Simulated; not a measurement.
## A single-molecule junction: 2,6-naphthalene with amine ends, between Au (111) faces with adatoms

Wanted: the relaxed junction, T(E), conductance and thermopower.

Main program and level: unnamed code; DFT PBE, plane waves, PAW; relaxation of a junction, electrodes held but for their tips, in the first sound run; inputs show where later runs differ.

**1. Set-up**

The cell holds 96 atoms: 74 Au, 2 N, 10 C and 10 H. Its edges and angles: a = 8.825 Å, b = 8.825 Å, c = 30.940 Å, α = 90.0°, β = 90.0°, γ = 60.0°. Electrodes: Au (111) 3x3 face with an adatom; the apex atoms were set 9.661 Å apart; the free molecule is Nc1ccc2cc(N)ccc2c1. Regions: lower lead, 37 atoms (37 Au); bridge, 22 atoms (2 N, 10 C and 10 H); upper lead, 37 atoms (37 Au). The structure is stacked along c, and the current runs across the ab planes.

**2. Relaxation of the scattering region**

The bridge and the electrodes' tips relax, while 72 atoms stay at the lead's spacing, so that the ends still repeat as a lead.

Input file input.yaml:

```yaml
crystal:
  lattice:
    - [8.8246926292, 0.0, 0.0]
    - [4.4123463146, 7.6424079975, 0.0]
    - [0.0, 0.0, 30.9403873303]
  atoms:
    - { symbol: Au, position: [0.722222222, 0.722222222, 0.0] }
    - { symbol: Au, position: [0.722222222, 0.055555556, 0.0] }
    - { symbol: Au, position: [0.722222222, 0.388888889, 0.0] }
    - { symbol: Au, position: [0.055555556, 0.722222222, 0.0] }
    - { symbol: Au, position: [0.055555556, 0.055555556, 0.0] }
    - { symbol: Au, position: [0.055555556, 0.388888889, 0.0] }
    - { symbol: Au, position: [0.388888889, 0.722222222, 0.0] }
    - { symbol: Au, position: [0.388888889, 0.055555556, 0.0] }
    - { symbol: Au, position: [0.388888889, 0.388888889, 0.0] }
    - { symbol: Au, position: [0.833333333, 0.833333333, 0.077625955] }
    - { symbol: Au, position: [0.833333333, 0.166666667, 0.077625955] }
    - { symbol: Au, position: [0.833333333, 0.5, 0.077625955] }
    - { symbol: Au, position: [0.166666667, 0.833333333, 0.077625955] }
    - { symbol: Au, position: [0.166666667, 0.166666667, 0.077625955] }
    - { symbol: Au, position: [0.166666667, 0.5, 0.077625955] }
    - { symbol: Au, position: [0.5, 0.833333333, 0.077625955] }
    - { symbol: Au, position: [0.5, 0.166666667, 0.077625955] }
    - { symbol: Au, position: [0.5, 0.5, 0.077625955] }
    - { symbol: Au, position: [0.944444444, 0.944444444, 0.15525191] }
    - { symbol: Au, position: [0.944444444, 0.277777778, 0.15525191] }
    - { symbol: Au, position: [0.944444444, 0.611111111, 0.15525191] }
    - { symbol: Au, position: [0.277777778, 0.944444444, 0.15525191] }
    - { symbol: Au, position: [0.277777778, 0.277777778, 0.15525191] }
    - { symbol: Au, position: [0.277777778, 0.611111111, 0.15525191] }
    - { symbol: Au, position: [0.611111111, 0.944444444, 0.15525191] }
    - { symbol: Au, position: [0.611111111, 0.277777778, 0.15525191] }
    - { symbol: Au, position: [0.611111111, 0.611111111, 0.15525191] }
    - { symbol: Au, position: [0.055555556, 0.055555556, 0.232877866] }
    - { symbol: Au, position: [0.055555556, 0.388888889, 0.232877866] }
    - { symbol: Au, position: [0.055555556, 0.722222222, 0.232877866] }
[... 7 lines left out ...]
    - { symbol: "N", position: [0.31017262, 0.709298149, 0.348217632] }
    - { symbol: C, position: [0.35151242, 0.634076482, 0.389477565] }
    - { symbol: C, position: [0.281851861, 0.531876864, 0.403883868] }
    - { symbol: C, position: [0.333814211, 0.44389597, 0.443433924] }
    - { symbol: C, position: [0.461693952, 0.451467245, 0.468755594] }
    - { symbol: C, position: [0.51592367, 0.363815208, 0.508631974] }
    - { symbol: C, position: [0.648487794, 0.365923694, 0.532896467] }
    - { symbol: C, position: [0.718148152, 0.468123528, 0.518490187] }
    - { symbol: C, position: [0.666185888, 0.556104366, 0.478940136] }
    - { symbol: C, position: [0.538306331, 0.548532888, 0.453618446] }
    - { symbol: C, position: [0.484076672, 0.636184831, 0.413742053] }
    - { symbol: "N", position: [0.689827632, 0.290702098, 0.5741564] }
    - { symbol: H, position: [0.331461162, 0.81146711, 0.344551207] }
    - { symbol: H, position: [0.189775094, 0.737886767, 0.337692579] }
    - { symbol: H, position: [0.185800421, 0.519843545, 0.384467969] }
    - { symbol: H, position: [0.274848765, 0.367598145, 0.454054136] }
    - { symbol: H, position: [0.454156942, 0.292230367, 0.5207933] }
    - { symbol: H, position: [0.814199219, 0.480157159, 0.537906134] }
    - { symbol: H, position: [0.725151122, 0.632402403, 0.468319947] }
    - { symbol: H, position: [0.545843469, 0.707769582, 0.401580711] }
    - { symbol: H, position: [0.810225021, 0.262113811, 0.584681465] }
    - { symbol: H, position: [0.668539249, 0.188533078, 0.577822829] }
[... 29 lines left out ...]
    - { symbol: Au, position: [0.611111111, 0.944444444, 0.922374045] }
    - { symbol: Au, position: [0.611111111, 0.277777778, 0.922374045] }
    - { symbol: Au, position: [0.944444444, 0.611111111, 0.922374045] }
    - { symbol: Au, position: [0.944444444, 0.944444444, 0.922374045] }
    - { symbol: Au, position: [0.944444444, 0.277777778, 0.922374045] }
    - { symbol: Au, position: [0.277777778, 0.611111111, 0.922374045] }
    - { symbol: Au, position: [0.277777778, 0.944444444, 0.922374045] }
    - { symbol: Au, position: [0.277777778, 0.277777778, 0.922374045] }
kpoints:
  mp_grid: { grid: [2, 2, 1] }
scf:
  occupations: { method: fermi_dirac, width: 0.1 }
hamiltonian:
  xc: pbe
relax:
  constraints:
    - { sites: [0, 1, 2, 3, 4, 5, 6, 7, 8, 9, 10, 11, 12, 13, 14, 15, 16, 17, 18, 19, 20, 21, 22, 23, 24, 25, 26, 27, 28, 29, 30, 31, 32, 33, 34, 35, 60, 61, 62, 63, 64, 65, 66, 67, 68, 69, 70, 71, 72, 73, 74, 75, 76, 77, 78, 79, 80, 81, 82, 83, 84, 85, 86, 87, 88, 89, 90, 91, 92, 93, 94, 95] }
  f_tol: 0.05
  max_steps: 35
```

Command:

```console
dft run input.yaml --threads 16 --pin off --max-ram 61440MiB --backend cuda --events-out ev --progress --plain --runs-dir out --max-vram 78GiB
```

Numbers of over 12 decimals in the logs are rounded to 6 here.

The program printed:

```text
Warning: the atoms were moved onto the symmetric positions of the space group found under crystal.symmetry.tolerance 1.0e-5 (fractional; no operation is sought that the atoms, as they stand in a round, miss by more than twice it, and no atom is moved by as much as it), and the run uses the moved positions. Before a round's move an operation carried an atom to 5.22e-6 Å from where it should land, the largest such dist [...]
[...]
SCF 1 converged in 7 iterations: F = -976478.326395 eV  dr2 = 3.93e-5
[...]
relax step   2: F+E_penalty+E_count = -976478.58967893 eV  Δ(F+E_penalty+E_count) = -2.633e-1 eV  max|allowed force component| = 6.805e-1 eV/Å  Δτ_max = 0.1997 Å  (6 SCF iters, dr2 threshold 1.00e-4 eV, accepted)
[...]
SCF 4 converged in 6 iterations: F = -976478.684162 eV  dr2 = 2.59e-6
[...]
relax step   5: F+E_penalty+E_count = -976478.68416342 eV  Δ(F+E_penalty+E_count) = -1.421e-6 eV  max|allowed force component| = 3.516e-2 eV/Å  Δτ_max = 0.0000 Å  (4 SCF iters, accepted)
[...]
SCF 7 converged in 7 iterations: F = -976478.697639 eV  dr2 = 1.28e-6
[...]
relax step   8: F+E_penalty+E_count = -976478.70392030 eV  Δ(F+E_penalty+E_count) = -6.281e-3 eV  max|allowed force component| = 1.926e-1 eV/Å  Δτ_max = 0.0787 Å  (6 SCF iters, dr2 threshold 3.28e-5 eV, accepted)
[...]
relax step  11: F+E_penalty+E_count = -976478.72316754 eV  Δ(F+E_penalty+E_count) = -4.088e-3 eV  max|allowed force component| = 2.038e-1 eV/Å  Δτ_max = 0.0577 Å  (6 SCF iters, dr2 threshold 5.14e-5 eV, accepted)
[...]
relax step  14: F+E_penalty+E_count = -976478.73561063 eV  Δ(F+E_penalty+E_count) = -2.591e-3 eV  max|allowed force component| = 5.556e-2 eV/Å  Δτ_max = 0.0954 Å  (7 SCF iters, dr2 threshold 2.76e-6 eV, accepted)
[...]
SCF 16 converged in 7 iterations: F = -976478.738645 eV  dr2 = 3.12e-7
[...]
relax step  17: F+E_penalty+E_count = -976478.73864524 eV  Δ(F+E_penalty+E_count) = -2.258e-8 eV  max|allowed force component| = 2.378e-2 eV/Å  Δτ_max = 0.0000 Å  (3 SCF iters, accepted)
[...]
SCF converged after 8 iterations
[...]
- { symbol: N, position: [0.276210, 0.630999, 0.347575] }
    - { symbol: C, position: [0.337307, 0.573135, 0.390203] }
    - { symbol: C, position: [0.330054, 0.427597, 0.407089] }
    - { symbol: C, position: [0.408686, 0.355798, 0.445967] }
    - { symbol: C, position: [0.498158, 0.425086, 0.469645] }
    - { symbol: C, position: [0.580556, 0.353257, 0.509480] }
    - { symbol: C, position: [0.662693, 0.426865, 0.532171] }
    - { symbol: C, position: [0.669946, 0.572403, 0.515285] }
    - { symbol: C, position: [0.591314, 0.644202, 0.476407] }
    - { symbol: C, position: [0.501842, 0.574914, 0.452729] }
    - { symbol: C, position: [0.419444, 0.646743, 0.412894] }
    - { symbol: N, position: [0.723790, 0.369001, 0.574799] }
    - { symbol: H, position: [0.229360, 0.761288, 0.342446] }
    - { symbol: H, position: [0.187149, 0.598452, 0.336447] }
    - { symbol: H, position: [0.264102, 0.371694, 0.388740] }
    - { symbol: H, position: [0.403106, 0.243735, 0.458983] }
    - { symbol: H, position: [0.573209, 0.242829, 0.523055] }
    - { symbol: H, position: [0.735898, 0.628306, 0.533634] }
    - { symbol: H, position: [0.596894, 0.756265, 0.463391] }
    - { symbol: H, position: [0.426791, 0.757171, 0.399319] }
    - { symbol: H, position: [0.812851, 0.401548, 0.585927] }
    - { symbol: H, position: [0.770640, 0.238712, 0.579928] }
    - { symbol: Au, position: [0.489889, 0.503765, 0.621307] }
    - { symbol: Au, position: [0.277778, 0.277778, 0.689496] }
    - { symbol: Au, position: [0.277777778, 0.611111, 0.689496] }
    - { symbol: Au, position: [0.277778, 0.944444, 0.689496] }
    - { symbol: Au, position: [0.611111111, 0.277778, 0.689496] }
    - { symbol: Au, position: [0.611111111, 0.611111, 0.689496] }
    - { symbol: Au, position: [0.611111111, 0.944444, 0.689496] }
    - { symbol: Au, position: [0.944444, 0.277778, 0.689496] }
    - { symbol: Au, position: [0.944444, 0.611111, 0.689496] }
    - { symbol: Au, position: [0.944444, 0.944444, 0.689496] }
    - { symbol: Au, position: [0.388888889, 0.388889, 0.767122] }
    - { symbol: Au, position: [0.388888889, 0.722222, 0.767122] }
    - { symbol: Au, position: [0.388889, 0.055556, 0.767122] }
    - { symbol: Au, position: [0.722222, 0.388889, 0.767122] }
    - { symbol: Au, position: [0.722222, 0.722222, 0.767122] }
    - { symbol: Au, position: [0.722222, 0.055556, 0.767122] }
    - { symbol: Au, position: [0.055556, 0.388889, 0.767122] }
    - { symbol: Au, position: [0.055556, 0.722222, 0.767122] }
    - { symbol: Au, position: [0.055556, 0.055556, 0.767122] }
    - { symbol: Au, position: [0.5, 0.5, 0.844748] }
    - { symbol: Au, position: [0.500000, 0.833333, 0.844748] }
    - { symbol: Au, position: [0.5, 0.166667, 0.844748] }
    - { symbol: Au, position: [0.833333, 0.5, 0.844748] }
    - { symbol: Au, position: [0.833333, 0.833333, 0.844748] }
    - { symbol: Au, position: [0.833333, 0.166667, 0.844748] }
    - { symbol: Au, position: [0.166666667, 0.5, 0.844748] }
    - { symbol: Au, position: [0.166666667, 0.833333, 0.844748] }
    - { symbol: Au, position: [0.166666667, 0.166667, 0.844748] }
    - { symbol: Au, position: [0.611111111, 0.611111, 0.922374] }
    - { symbol: Au, position: [0.611111111, 0.944444, 0.922374] }
    - { symbol: Au, position: [0.611111111, 0.277778, 0.922374] }
    - { symbol: Au, position: [0.944444, 0.611111, 0.922374] }
    - { symbol: Au, position: [0.944444, 0.944444, 0.922374] }
    - { symbol: Au, position: [0.944444, 0.277778, 0.922374] }
    - { symbol: Au, position: [0.277777778, 0.611111, 0.922374] }
    - { symbol: Au, position: [0.277778, 0.944444, 0.922374] }
    - { symbol: Au, position: [0.277778, 0.277778, 0.922374] }
```

It took 39 s on 1 × NVIDIA GB200 with 16 threads of Arm Neoverse V2, shared host; peak memory 1.9 GiB; 1.9 min of CPU time.

Relaxation path:

```csv
step,energy less that of the first step (eV),largest force component (eV/Å)
1,0.0000,1.2971
2,-0.2633,0.6805
3,-0.3452,0.2002
4,-0.3578,0.0349
5,-0.3578,0.0352
6,-0.3634,0.0553
7,-0.3712,0.1812
8,-0.3775,0.1926
9,-0.3878,0.1958
10,-0.3927,0.2266
11,-0.3968,0.2038
12,-0.4031,0.1214
13,-0.4066,0.0882
14,-0.4092,0.0556
15,-0.4106,0.0914
16,-0.4123,0.0237
17,-0.4123,0.0238
18,-0.4128,0.0214
```

The atoms that moved most (Å):

```csv
atom,dx,dy,dz,length
H51,-0.638,-1.066,-0.039,1.243
H58,0.638,1.066,0.039,1.243
H50,-1.122,-0.383,-0.065,1.188
H59,1.122,0.383,0.065,1.188
H52,0.037,-1.132,0.132,1.141
H55,-0.037,1.132,-0.132,1.141
H53,0.585,-0.947,0.152,1.123
H56,-0.585,0.947,-0.152,1.123
```

Numbers from this step:

```yaml
energy_at_zero_smearing: -976478.1367 eV
```

The largest force component on a free atom ends at 0.021 eV/Å, under the limit of 0.05. The apex atoms end 9.91 Å apart, and their nearest bridge atoms lie at 2.30 Å (Au–N) and 2.30 Å (Au–N).

[end of part 1 of 3]

[Logs are printed without paths, hosts, clocks, repeated set-up lines and the standing remarks that a program may print on its own settings, such as how far it seeks lower states.]

[Hosts, paths, dates, database ids (printed as entryN), source tags and the programs' standing remarks are cut or masked in the printed files.]
